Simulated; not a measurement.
# Lu/ZrS2/Pb: predicting the conductance of a thicker barrier

**Method.** Plane waves with PAW datasets, PBE. Interfaces are relaxed in a short slab (with D3(BJ) where the barrier is layered), set between ideal electrode layers that go on as semi-infinite leads, and the zero-bias conductance G at 300 K comes from T(E) on a typed mesh. The error is the largest of the program's estimates from energy step, mesh, the leads' potential steps and neutrality; its separate bound for narrow resonances between the energies solved isn't counted and can be far larger. The lower electrode is Lu (hcp 0001), the upper Pb (fcc 111) and the barrier ZrS2 (1T layers), on a net of side 3.67 Å; d is the distance between the electrodes' last planes.

Runs in hand:

```
planes in the barrier  d (Å)  G (S/m²)  error (%)  lead step (meV)
                    3   7.84   2.22e14         27               95
                    6  13.46   4.90e13         30               32
```

Q: A further run has 9 planes, d = 19.08 Å. Fit G ∝ exp(−βd) to the rows shown and predict its conductance.

A: Through two points, β = ln(2.22e14 / 4.90e13) / (13.46 − 7.84) = 1.51 / 5.62 = 0.269 Å⁻¹. From the last point shown, G = 4.90e13 × exp(−0.269 × 5.62) = 1.08e13 S/m².

**The withheld run.** The run gave 4.40e12 S/m², with an error estimate of 185 % and a lead step of 95 meV. The prediction is 2.45 times that, too high by a factor of 2.5. Step by step the slopes are 0.27 and 0.43 Å⁻¹, rising with thickness. How much of this is a real bend and how much error of the rows wasn't traced.

Caveats: The interfaces are ideal, one cell wide, strained to a common net and relaxed from one registry with their symmetry kept. PBE's gaps are too small, so true decay constants are likely larger where the Fermi level lies deep in a gap. No spin-orbit coupling, phonons, disorder or image charges enter. The rows shown are chosen by tests on error estimates (under 100 to 120 %), lead steps (under 150 meV, though the program warns over 25), intact interfaces and, for fits, a steady trend in the rows shown; the data set holds 414 series of this kind, and not all pass.

Wall times in the study that this comes from, which may hold more runs than are used here (cutoff 420 eV), all on 4 threads of Arm Neoverse V1, shared host:

| run | level | formula | atoms | k-mesh | wall time |
| --- | --- | --- | --- | --- | --- |
| cell relaxation | PBE+D3(BJ) | Lu | 2 | 12×12×6 | 7.3 s |
| cell relaxation | PBE+D3(BJ) | Pb | 3 | 12×12×4 | 9.1 s |
| relaxation of atoms | PBE+D3(BJ) | Lu2ZrPb2S2 | 14 | 8×8×1 | 4 min |
| SCF and transmission | PBE | Lu11ZrPb8S2 | 22 | 8×8×1 | 9 min |
| SCF and transmission | PBE | Lu11Zr2Pb8S4 | 25 | 8×8×1 | 11 min |
| SCF and transmission | PBE | Lu11Zr3Pb8S6 | 28 | 8×8×1 | 14 min |

[Logs are printed without paths, hosts, clocks, repeated set-up lines and the standing remarks that a program may print on its own settings, such as how far it seeks lower states.]
